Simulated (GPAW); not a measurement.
# wurtzite (ZnO)₁₋ₓ(CdO)ₓ at x = 0.875: the O K absorption edge, part 3 of 3

What does the O K edge look like in wurtzite (ZnO)₁₋ₓ(CdO)ₓ at x = 0.875?

GPAW 26.7.0; X-ray absorption from dipole matrix elements to empty bands, plane-wave PAW PBE.

So far. Step 5 (Spectrum with XCH, O atom 2): Main maxima below 24 eV (height): 4.7 eV (2.80), 7.1 eV (1.02), 9.4 eV (1.13) and 20.8 eV (1.26). A K edge sees empty p states on the absorber. Step 5 (Spectrum with XCH, O atom 2): The total-energy difference is 537.51 eV. One term is added: -8.91 eV, since the hole is spin-paired here and a spin-polarised one costs that much less in the free atom (computed apart). The photon energy is then 528.60 eV. The functional leaves an error of a few eV in such absolute values.

## Step 7: Spectrum with XCH, Zn atom 3

The holes are 5.8 Å apart. The excited electron is kept in the cell, where it fills the lowest empty states and screens the hole. After the field has converged, empty bands are computed with the density fixed and the dipole matrix elements are summed.

The absorber has 1 O at 2.00 Å, 1 O at 2.01 Å and 2 O at 2.03 Å (tetrahedral).

xas.py

```python
import numpy as np
from ase import Atoms
from ase.parallel import parprint, paropen
from gpaw import GPAW, PW, FermiDirac, Mixer, MixerDif, setup_paths
from gpaw.test import gen
setup_paths.insert(0, '.')
gen('Zn', name='fch1s', xcname='PBE', corehole=(1, 0, 1), write_xml=True)
from gpaw.mpi import world
world.barrier()

atoms = Atoms('CdOZnOCdOCdOCdOCdOCdOCdO',
    cell=[[7.2175, 0, 0],
     [0, 6.250538, 0],
     [0, 0, 5.778375]],
    scaled_positions=[[0.9989623, 0.0084768, 0.9990148],
     [0.9991388, 0.3325733, 0.1519428],
     [0.9991899, 0.3330399, 0.4987629],
     [0.9995976, 0.0284219, 0.6120697],
     [0.2424496, 0.4955982, 0.9992808],
     [0.2462142, 0.8315836, 0.1160152],
     [0.2424496, 0.831248, 0.5024976],
     [0.2291694, 0.4873971, 0.6104375],
     [0.4993109, 0.9989842, 0.0028964],
     [0.4991198, 0.3366945, 0.1165117],
     [0.4988952, 0.3361192, 0.5039193],
     [0.4995467, 0.9954022, 0.6151823],
     [0.7557486, 0.4948343, 0.9989486],
     [0.7520531, 0.8307176, 0.1165436],
     [0.7565421, 0.8318109, 0.5030037],
     [0.7689339, 0.4874813, 0.6103335]],
    pbc=True)
atoms.calc = calc = GPAW(legacy_gpaw=True, mode=PW(500, force_complex_dtype=True), xc='PBE', setups={2: 'fch1s'},
    kpts={'size': (3, 3, 3), 'gamma': True}, occupations=FermiDirac(0.1),
    charge=-1, mixer=Mixer(0.1, 5, 50), maxiter=150,
    convergence={'density': 0.0001, 'eigenstates': 1e-6}, txt='scf.txt')
energy = atoms.get_potential_energy() + calc.get_reference_energy()
ef = calc.get_fermi_level()
out = dict(energy=energy, fermi=ef, forces=atoms.get_forces().tolist())
parprint(f'all-electron energy {energy:.4f} eV, Fermi level {ef:.4f} eV')
ev = np.array([[calc.get_eigenvalues(k, s) for k in range(len(calc.get_ibz_k_points()))] for s in range(calc.get_number_of_spins())])
out['homo'], out['lumo'], out['counts'] = ev[ev < ef].max(), ev[ev > ef].min(), sorted(set((ev < ef).sum((0, 2)).tolist()))
out['filled'] = (ev[:, 0] < ef).sum(1).tolist()

from ase.units import Ha
from gpaw.xas import dipole_matrix_elements
nb = int(calc.get_number_of_electrons() / 2) + 134
top, nb = nb, nb + 8 + nb // 12
nscf = calc.fixed_density(kpts={'size': (4, 4, 4), 'gamma': True}, nbands=nb,
    convergence={'bands': top, 'eigenstates': 5e-3}, maxiter=60, txt='nscf.txt')
cell = atoms.cell.array
ops = [cell.T @ U.T @ np.linalg.inv(cell.T) for U in nscf.wfs.kd.symmetry.op_scc]
E = np.arange(-6, 30, 0.1)
fwhm = np.interp(E, [4, 25], [1.67, 3.5])
Y, X, zero, highest = 0, 0, 1e9, 1e9
for spin in range(nscf.get_number_of_spins()):
    wfs = nscf.wfs
    mine = wfs.bd.get_slice()  # this rank's bands
    A = dipole_matrix_elements(wfs.setups[2])
    eps = np.zeros((wfs.kd.nibzkpts, nb))
    d = np.zeros((3, A.shape[1], wfs.kd.nibzkpts, nb), complex)
    for kpt in wfs.kpt_u:
        if kpt.s == spin and 2 in kpt.P_ani:
            eps[kpt.k, mine] = kpt.eps_n * Ha
            d[:, :, kpt.k, mine] = (kpt.weight * wfs.nspins / 2) ** 0.5 * np.inner(A, kpt.P_ani[2])
    world.sum(eps)
    world.sum(d)
    T = np.einsum('amkn,bmkn->abkn', d, d.conj()).real
    T = sum(np.einsum('ai,ijkn,bj->abkn', R, T, R) for R in ops) / len(ops)
    empty = eps > ef
    zero, highest = min(zero, eps[empty].min()), min(highest, eps[:, top - 1].min())
    lines = [(eps, T, empty)] if spin == 0 else lines + [(eps, T, empty)]
for eps, T, empty in lines:
    f = np.einsum('aakn->akn', T).reshape(3, -1)
    x = eps.ravel() - zero
    w = np.interp(x, E, fwhm) / 2.35482
    g = np.exp(-0.5 * ((E[:, None] - x) / w) ** 2) / (w * (2 * np.pi) ** 0.5)
    Y = Y + (f * empty.ravel()) @ g.T
    X = X + (f * ~empty.ravel()) @ g.T
out.update(E=E.round(2).tolist(), xas=Y.tolist(), xes=X.tolist(), zero=zero, valid=highest - zero, nk=len(eps), nb=nb)
for i in range(0, len(E), 10):
    parprint(f'{E[i]:7.2f}', *(f'{v:10.3e}' for v in Y[:, i]))
import json
with paropen('out.json', 'w') as f:
    json.dump(out, f)
```

Started as:

```sh
$ OMP_NUM_THREADS=1 mpirun -n 4 gpaw python xas.py
```

Numbers of over 12 decimals in the logs are rounded to 6 here.

Output:

```text
Input parameters:
  charge: -1
  convergence: {density: 0.0001,
                eigenstates: 1e-06}
  kpts: {gamma: True,
         size: (3, 3, 3)}
  maxiter: 150
  mixer: {backend: pulay,
          beta: 0.1,
          method: separate,
          nmaxold: 5,
          weight: 50}
  mode: {ecut: 500.0,
         force_complex_dtype: True,
         name: pw}
  occupations: {fixmagmom: False,
[...]
*d    :    -0.022506
--------------------------------

Diagonalizing with gridspacing h=0.050

state   all-electron     PAW
-------------------------------
4s:      -0.591866    -0.592148
4p:      -0.335189    -0.335391
3d:      -1.022506    -1.022962
*f:                   -0.019081
-------------------------------
all-electron energy -1120772.6095 eV, Fermi level 5.4264 eV
[...]
28.00  8.075e-08  8.170e-08  9.933e-08
  29.00  8.149e-08  8.462e-08  9.427e-08
[key lines of the parts left out:]
Converged after 15 iterations.
Dipole moment: (1.115381, -3.091570, -3.680421) |e|*Ang
Free energy:    -71.435062
Fermi level: 5.42640
```

Wall time 3.7 min (4 MPI ranks of Intel Xeon Platinum 8488C (Sapphire Rapids), shared host); peak memory 0.73 GiB; 15 min of CPU time.

The Zn K spectrum, Zn atom 3, excited-electron core hole (neutral cell) (energy from the lowest empty level; intensity scaled to a mean of 1 over the first 20 eV):

```
E (eV)  isotropic  ε ∥ x  ε ∥ y  ε ∥ z
 -2.00       0.00   0.00   0.00   0.00
 -1.25       0.00   0.00   0.00   0.00
 -0.50       0.01   0.01   0.01   0.02
  0.25       0.05   0.05   0.05   0.05
  1.00       0.12   0.12   0.13   0.12
  1.75       0.23   0.21   0.23   0.24
  2.50       0.32   0.30   0.31   0.35
  3.25       0.38   0.38   0.37   0.39
  4.00       0.56   0.60   0.53   0.55
  4.75       0.94   0.96   0.85   0.99
  5.50       1.19   1.11   1.09   1.36
  6.25       1.39   1.25   1.31   1.60
  7.00       1.75   1.74   1.79   1.72
  7.75       2.13   2.37   2.34   1.68
  8.50       2.28   2.63   2.56   1.65
  9.25       1.99   2.17   2.17   1.62
 10.00       1.45   1.38   1.39   1.57
 10.75       1.02   0.85   0.79   1.43
 11.50       0.75   0.60   0.53   1.12
 12.25       0.60   0.50   0.49   0.80
 13.00       0.55   0.49   0.52   0.63
 13.75       0.59   0.56   0.58   0.63
 14.50       0.72   0.69   0.70   0.76
 15.25       0.92   0.89   0.90   0.96
 16.00       1.11   1.08   1.12   1.12
 16.75       1.20   1.21   1.26   1.12
 17.50       1.19   1.24   1.30   1.02
 18.25       1.14   1.21   1.29   0.93
 19.00       1.11   1.18   1.26   0.90
 19.75       1.10   1.16   1.21   0.93
 20.50       1.08   1.11   1.13   1.00
 21.25       1.04   1.03   1.02   1.06
 22.00       0.96   0.92   0.90   1.06
 22.75       0.87   0.82   0.79   0.99
 23.50       0.76   0.72   0.69   0.87
 24.25       0.66   0.63   0.60   0.75
 25.00       0.58   0.56   0.53   0.65
 25.75       0.52   0.50   0.47   0.59
 26.50       0.49   0.46   0.44   0.57
 27.25       0.48   0.45   0.44   0.56
 28.00       0.48   0.45   0.45   0.55
 28.75       0.48   0.45   0.46   0.53
 29.50       0.47   0.45   0.47   0.50
```

Main maxima below 29 eV (height): 8.4 eV (2.29) and 17.0 eV (1.20). 

The total-energy difference is 9690.30 eV. One term is added: -30.96 eV, since the hole is spin-paired here and a spin-polarised one costs that much less in the free atom (computed apart). The photon energy is then 9659.34 eV. The tabulated edge of the element is 9659 eV. The functional leaves an error of a few eV in such absolute values.

## Step 8: Results

```
absorber and edge                               : O K, atom 2 of the ground-state input (counted from 1)
surroundings                                    : 1 Zn at 2.00 Å and 3 Cd at 2.21 Å (distorted tetrahedral)
highest intensity below 16 eV                   : 4.7 eV above the zero, height 2.80
photon energy of the zero, with the added terms : 528.6 eV (raw 537.5 eV; uncertain by a few eV)
```

In words: The O K edge of atom 2, with 1 Zn at 2.00 Å and 3 Cd at 2.21 Å (distorted tetrahedral), has its highest intensity of the first 16 eV at 4.7 eV above the zero, near 533 eV in photon energy (uncertain by a few eV), 2.8 times the mean level of the first 20 eV (Gaussian full width 0.9 eV up to 4 eV, rising linearly to 3.5 eV at 25 eV). At the O K edge of atom 2 polarisation matters most near 4.7 eV, where the curves differ by 1.2 on this scale. The cell shows no gap over 0.35 eV; the host's own band filling, the defect's levels or the functional may be the cause. The holes are only 5.8 Å apart, so the shape is probably not converged with cell size; no larger cell was run here. The mesh is coarse (0.27 Å⁻¹ between points), so small maxima may be mesh ripples. Lifetime broadening is put in by hand, and intensities beyond about 20 eV depend on it and on the partial waves.

[Banner, clock and machine lines of the logs are left out without a mark of their own.]

[Logs are printed without paths, hosts, clocks, repeated set-up lines and the standing remarks that a program may print on its own settings, such as how far it seeks lower states.]

[Hosts, paths, dates, database ids (printed as entryN), source tags and the programs' standing remarks are cut or masked in the printed files.]

[Lists of maxima count a maximum above −3 eV only where it reaches 4 % of the highest in the window and stands out from its surroundings by 2 % of it (1.5 % where it reaches 55 %); shoulders and weaker maxima are passed over, and of the rest the first, up to two pre-edge ones and the few strongest are named.]
